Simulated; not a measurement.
# Simulated STM of Co monolayer on Al(111), started antiferromagnetic, part 3 of 3

What would an STM show on Co monolayer on Al(111), started antiferromagnetic at several biases?

Plane-wave DFT, PBE, built-in PAW (the session's first sound run).

So far. Step 2 (Relaxation): The work function of the upper face is 4.51 eV.

In doubt: warnings of the run leave room for a lower electronic state, so energies may not be the lowest and differences between runs may mislead.

## Step 3: Images and spectra (continued)

Level of this step: plane-wave DFT, PBE, built-in PAW; Tersoff-Hamann images.

Band density in the ca plane at fractional y = 0.000, with atoms of Al and Co within 0.2 Å of it.

Values in Å⁻³, 8 rows by 16 columns, each cell a mean:
```
0.0 0.0 0.0 0.0 0.0 0.0 0.0 0.0 0.2 0.5 0.0 0.0 0.0 0.0 0.0 0.0
0.0 0.0 0.0 0.0 0.0 0.0 0.0 0.0 0.0 0.0 0.0 0.0 0.0 0.0 0.0 0.0
0.0 0.0 0.0 0.0 0.0 0.0 0.0 0.0 0.0 0.0 0.0 0.0 0.0 0.0 0.0 0.0
0.0 0.0 0.0 0.0 0.0 0.0 0.0 0.0 0.4 1.1 0.0 0.0 0.0 0.0 0.0 0.0
0.0 0.0 0.0 0.0 0.0 0.0 0.0 0.0 0.3 0.5 0.0 0.0 0.0 0.0 0.0 0.0
0.0 0.0 0.0 0.0 0.0 0.0 0.0 0.0 0.0 0.0 0.0 0.0 0.0 0.0 0.0 0.0
0.0 0.0 0.0 0.0 0.0 0.0 0.0 0.0 0.0 0.1 0.0 0.0 0.0 0.0 0.0 0.0
0.0 0.0 0.0 0.0 0.0 0.0 0.0 0.0 0.4 1.1 0.0 0.0 0.0 0.0 0.0 0.0
```
Columns run along c (16.0 Å, from fractional 0.32 to 0.92 of the cell), rows up along a (5.7 Å). Atoms in or near the plane, at fractional coordinates: Al at (0.41, 0.00), Al at (0.41, 0.50), Co at (0.65, 0.00), Co at (0.65, 0.50).

By hand: a state at energy E under a flat barrier decays with κ = 0.512 √(barrier in eV) Å⁻¹. For the window at +0.1 V the mean barrier is 4.51 − (+0.05) = 4.46 eV, so κ = 1.08 Å⁻¹ for states at the zone centre; the fit gives 1.16 Å⁻¹. It is larger, as for states with momentum along the surface, which decay faster.

Over the biases and setpoints the corrugation runs from 0.0029 to 0.098 Å.

## Step 4: Varying the input

A run with a changed input: it repeats the earlier run that gave the images with kpoints.mp_grid.grid from [12, 24, 1] to [3, 6, 1]; its output block differs too.

Contents of input.yaml:

```yaml
crystal:
  lattice:
    - [5.7275649276, 0.0, 0.0]
    - [1.4318912319, 2.4801083646, 0.0]
    - [0.0, 0.0, 26.3530743609]
  atoms:
    - { symbol: Al, position: [0.33333333, 0.66666667, 0.3225430128] }
    - { symbol: Al, position: [0.83333333, 0.66666667, 0.3225430128] }
    - { symbol: Al, position: [0.0, 0.0, 0.4112715064] }
    - { symbol: Al, position: [0.5, 0.0, 0.4112715064] }
    - { symbol: Al, position: [0.1680356217, 0.3333245826, 0.4982678525] }
    - { symbol: Al, position: [0.6680355502, 0.3333246564, 0.4982678865] }
    - { symbol: Al, position: [0.3373317434, 0.6651989272, 0.5870058354] }
    - { symbol: Al, position: [0.8373319308, 0.6651987346, 0.5870057366] }
    - { symbol: Co, position: [0.0034820277, -0.0010936956, 0.6527483585], spin: 3.0 }
    - { symbol: Co, position: [0.5034824101, -0.0010940805, 0.6527485158], spin: -3.0 }
magnetization:
  spin_polarized: true
kpoints:
  mp_grid: { grid: [3, 6, 1] }
hamiltonian:
  xc: pbe
scf:
  occupations: { method: fermi_dirac, width: 0.05 }
  convergence: { dr2_threshold: 1.0e-09 }
  n_extra_bands: 22
efield:
  axis: 3
  dipole_correction: true
  ramp_position: 0.97
  ramp_width: 0.06
output:
  band_densities: [{ e_range: [-0.5, 0] }, { e_range: [0, 0.5] }]
  write_potential: true
  write_density: true
  volumetric_format: npy
```

Run with:

```sh
$ dft run input.yaml --threads 2 --pin off --max-ram 3072MiB --backend cpu --events-out ev --progress --plain --runs-dir out
```

Numbers of over 12 decimals in the logs are rounded to 6 here.

What it wrote:

```text
[...]
Crystal: 10 atoms, lattice volume = 374.345 Å³
Basis set: ecut = 420 eV, 7333 PW (Γ)
Bands: 51, of which v1, the nominal top of the filled ones, is band 29 counted from 1 (28 counted from 0)
Symmetry: 1 space group operations
k-points: 10 of 18 (time reversal used)
[...]
Starting moments: Σ|m| = 6 μB on 2 of 10 sites
[...]
SCF iter   1: F=—  HF=-14550.054825 eV  |F-HF|=—  |Δ(HF+E_count)|=         —  Δρ=4.71e-2 (↑4.71e-2 ↓4.71e-2)  dr2=2.07e1  dr2_m=7.07e0  M=-0.004 μB ∫|m|=3.313 μB  β_m=0.30  ethr=3.10e-3  p=-0.000 e·Å  D=-8.28e-8 V/Å  ΔV_dip=0.00 eV  dr2_dipole=5.03e0  V_vac-E_F(+/−)=6.84/6.84 eV  ⟨swp⟩=8.8  Hψ=5684  notcnv=0  defer=120
[...]
SCF iter  18: F=-14549.807184 eV  HF=-14549.807184 eV  |F-HF|=1.06e-10  |Δ(HF+E_count)|=  4.73e-11  Δρ=1.12e-7 (↑1.12e-7 ↓8.35e-8)  dr2=1.17e-10  dr2_m=3.66e-12  M=-0.000 μB ∫|m|=2.539 μB  ethr=1.72e-12  p=-0.042 e·Å  D=-2.04e-2 V/Å  ΔV_dip=0.54 eV  dr2_dipole=1.04e-11  V_vac-E_F(+/−)=4.48/3.94 eV  ⟨swp⟩=17.6  Hψ=5861  notcnv=0
SCF 1 converged in 18 iterations: F = -14549.807184 eV  dr2 = 1.17e-10
[...]
SCF iter   1: F=—  HF=-14549.807184 eV  |F-HF|=—  |Δ(HF+E_count)|=         —  Δρ=1.10e-7 (↑1.10e-7 ↓8.01e-8)  dr2=1.10e-10  dr2_m=3.87e-12  M=-0.000 μB ∫|m|=2.539 μB  ethr=1.00e-12  p=-0.042 e·Å  D=-2.04e-2 V/Å  ΔV_dip=0.54 eV  dr2_dipole=1.00e-11  V_vac-E_F(+/−)=4.48/3.94 eV  ⟨swp⟩=1.1  Hψ=3968  notcnv=0
efield: sawtooth ramp at fractional position 0.9700 (kept from the solve that this one continues, or follows in the run), width 0.0600; the density the first Hamiltonian is built on has a dipole p = -0.042 e·Å; the dipole correction subtracts the counter field D = -2.04e-2 V/Å, which shifts the + side's vacuum level by +0.54 eV against the − side's; the planar-averaged density in the ramp window peaks in size at 1.2e-6 e/Å³
[...]
SCF iter   2: F=—  HF=-14549.854444 eV  |F-HF|=—  |Δ(HF+E_count)|=   4.73e-2  Δρ=1.32e-2 (↑1.32e-2 ↓2.76e-3)  dr2=1.13e0  dr2_m=1.11e-1  M=-1.375 μB ∫|m|=1.749 μB  ethr=1.72e-6  p=-0.054 e·Å  D=-2.63e-2 V/Å  ΔV_dip=0.69 eV  dr2_dipole=1.32e-1  V_vac-E_F(+/−)=4.61/3.92 eV  ⟨swp⟩=1.8  Hψ=4978  notcnv=0
[...]
SCF iter   4: F=—  HF=-14549.923878 eV  |F-HF|=—  |Δ(HF+E_count)|=   1.78e-3  Δρ=2.88e-4 (↑2.88e-4 ↓1.02e-4)  dr2=2.36e-3  dr2_m=3.64e-5  M=-2.080 μB ∫|m|=2.807 μB  ethr=1.72e-6  p=-0.046 e·Å  D=-2.24e-2 V/Å  ΔV_dip=0.59 eV  dr2_dipole=8.21e-4  V_vac-E_F(+/−)=4.44/3.85 eV  ⟨swp⟩=1.0  Hψ=2522  notcnv=0
this SCF's setup event announced max_iter 4: a cap that the engine derives, which gives way to 182 iterations because this look along open shells stands lower than the state that it set out from. From here on the SCF can send more iterations than it announced.
SCF iter   5: F=—  HF=-14549.923826 eV  |F-HF|=—  |Δ(HF+E_count)|=   5.19e-5  Δρ=7.58e-5 (↑7.58e-5 ↓2.27e-5)  dr2=1.34e-4  dr2_m=2.91e-6  M=-2.080 μB ∫|m|=2.810 μB  ethr=1.72e-6  p=-0.046 e·Å  D=-2.24e-2 V/Å  ΔV_dip=0.59 eV  dr2_dipole=5.92e-5  V_vac-E_F(+/−)=4.43/3.84 eV  ⟨swp⟩=1.0  Hψ=2120  notcnv=0
[...]
SCF iter  13: F=-14549.923824 eV  HF=-14549.923824 eV  |F-HF|=3.89e-10  |Δ(HF+E_count)|=  1.64e-11  Δρ=7.89e-8 (↑7.89e-8 ↓3.78e-8)  dr2=2.87e-10  dr2_m=1.60e-12  M=-2.080 μB ∫|m|=2.810 μB  ethr=1.00e-12  p=-0.046 e·Å  D=-2.24e-2 V/Å  ΔV_dip=0.59 eV  dr2_dipole=1.37e-10  V_vac-E_F(+/−)=4.44/3.85 eV  ⟨swp⟩=1.0  Hψ=2120  notcnv=0
SCF 2 converged in 13 iterations: F = -14549.923824 eV  dr2 = 2.87e-10
[...]
SCF converged after 18 iterations
Magnetization: -0.0000 μB (29.0000 up, 29.0000 down)
Absolute magnetization: 2.5426 μB (∫|ρ↑−ρ↓|, with the PAW one-centre terms)
[...]
Per-site moments (μB) at R_I (Å): [(0.00715593, 1.181310), (-0.00715592, 1.181310), (-0.00225547, 1.164352), (0.00225548, 1.164352), (-0.00208509, 1.164352), (0.00208502, 1.164352), (0.00796794, 0.987418), (-0.00796779, 0.987417), (1.051736, 0.987417), (-1.051745, 0.987418)]
Free energy (F): -14549.807184 eV
[...]
Internal energy: -14549.762052 eV  (E = F + TS)
E sigma→0 (E₀):  -14549.784618 eV
Entropy (-TS):   -0.045132 eV (-4.513 meV/atom)
Fermi energy:    1.409562 eV
Dipole field:    D = -0.020429 V/Å  (p = -0.042263 e·Å, saw-weighted, corrected)
Work function:   Φ+ = 4.4830 eV   Φ− = 3.9446 eV
[...]
--- Band table (eV; the first three rows and the last of 20) ---
  k-point 0 ↑: bands = [... 25 lower, 0.4233, 0.8822, 0.9742, 1.1766, 1.4688, 1.6869, 1.8918, 2.0924, ... 18 higher]
  k-point 1 ↑: bands = [... 25 lower, 0.6193, 0.8626, 1.0496, 1.1392, 1.5442, 2.0601, 2.3385, 2.5729, ... 18 higher]
  k-point 2 ↑: bands = [... 25 lower, 0.7649, 0.8547, 0.9973, 1.2633, 1.4684, 1.9615, 2.1587, 2.3003, ... 18 higher]
  k-point 9 ↓: bands = [... 25 lower, 0.8776, 0.9702, 1.6375, 1.9343, 2.0952, 3.4448, 3.5082, 3.9795, ... 18 higher]
--- Band densities, each state counted as filled ---
  window                                       electrons  max residual (eV)  cut levels
  e_range: [-0.5, 0]                 1.888889 + 1.888889             3.1e-6           0
  e_range: [0, 0.5]                  1.166667 + 1.166667             7.7e-6           0
```

It took 2.3 min on 2 threads of Arm Neoverse V2, shared host; peak memory 1.1 GiB.

```csv
quantity,this run,earlier run,difference
"work function, upper face (eV)",4.483,4.506,-0.023
"work function, lower face (eV)",3.945,3.986,-0.041
dipole along the normal (e·Å),-0.04226,-0.04085,-0.0014
decay constant at -0.5 V (Å⁻¹),1.122,1.152,-0.030
"corrugation at -0.5 V, setpoint from 3 Å (Å)",0.05741,0.03041,0.027
"corrugation at -0.5 V, setpoint from 3 Å, polarised tip (Å)",0.09492,0.04551,0.049
decay constant at +0.5 V (Å⁻¹),1.003,1.079,-0.076
"corrugation at +0.5 V, setpoint from 3 Å (Å)",0.03950,0.08147,-0.042
```

What moves beyond 0.01 in its unit (for the dipole 0.5 % and 5e-5 e·Å, for corrugations under 0.1 Å a tenth of their size): corrugation at -0.5 V, setpoint from 3 Å, polarised tip (+0.0494 Å), corrugation at -0.5 V, setpoint from 3 Å (+0.027 Å), decay constant at +0.5 V (-0.0763 Å⁻¹), dipole along the normal (-0.00141 e·Å) and corrugation at +0.5 V, setpoint from 3 Å (-0.042 Å), among others.

The change shows in the results, which are not taken further.

## Step 5: What came out

```json
{"work function": "4.51 eV", "filled states, sample bias -0.1 V, setpoint the mean density at 3 Å": "corrugation 0.064 Å, highest over Co", "filled states, sample bias -0.1 V, setpoint the mean density at 5 Å": "corrugation 0.0037 Å, too flat to name a site", "filled states, sample bias -0.5 V, setpoint the mean density at 3 Å": "corrugation 0.030 Å, highest over Co", "filled states, sample bias -0.5 V, setpoint the mean density at 5 Å": "corrugation 0.0037 Å, too flat to name a site", "filled states, sample bias -1 V, setpoint the mean density at 3 Å": "corrugation 0.017 Å, highest over Al", "filled states, sample bias -1 V, setpoint the mean density at 5 Å": "corrugation 0.0054 Å, too flat to name a site", "empty states, sample bias +0.1 V, setpoint the mean density at 3 Å": "corrugation 0.098 Å, highest over Co", "empty states, sample bias +0.1 V, setpoint the mean density at 5 Å": "corrugation 0.0083 Å, too flat to name a site", "empty states, sample bias +0.5 V, setpoint the mean density at 3 Å": "corrugation 0.081 Å, highest over Co", "empty states, sample bias +0.5 V, setpoint the mean density at 5 Å": "corrugation 0.0053 Å, too flat to name a site", "empty states, sample bias +1 V, setpoint the mean density at 3 Å": "corrugation 0.057 Å, highest over Co", "empty states, sample bias +1 V, setpoint the mean density at 5 Å": "corrugation 0.0029 Å, too flat to name a site"}
```

The bright spots lie over Co or, by bias and height, over Al in the filled states and over Co in the empty states, with corrugations from 0.0029 to 0.098 Å. Between 3 and 5 Å the density falls as exp(−2κz) with κ from 1.01 to 1.18 Å⁻¹, so the current drops by a factor of 7.5 to 11 per ångström. A spin-polarised tip changes the corrugation; over all biases run the largest change is from 0.064 to 0.10 Å. Atoms of opposite moment, alike to a plain tip, then look different. Windows of 0.1 eV or less hold few states of the mesh, so their images are sensitive to sampling. The Tersoff-Hamann model takes an s-wave tip and leaves out forces between tip and sample. The in-plane cell was held at the value typed in, not relaxed. The program found another magnetic order that lies lower in at least one run, so the order shown is not the ground state. The program flags that a lower electronic or magnetic state may exist in some of these runs, so differences between them are in doubt.

[Logs are printed without paths, hosts, clocks, repeated set-up lines and the standing remarks that a program may print on its own settings, such as how far it seeks lower states.]

[Hosts, paths, dates, database ids (printed as entryN), source tags and the programs' standing remarks are cut or masked in the printed files.]
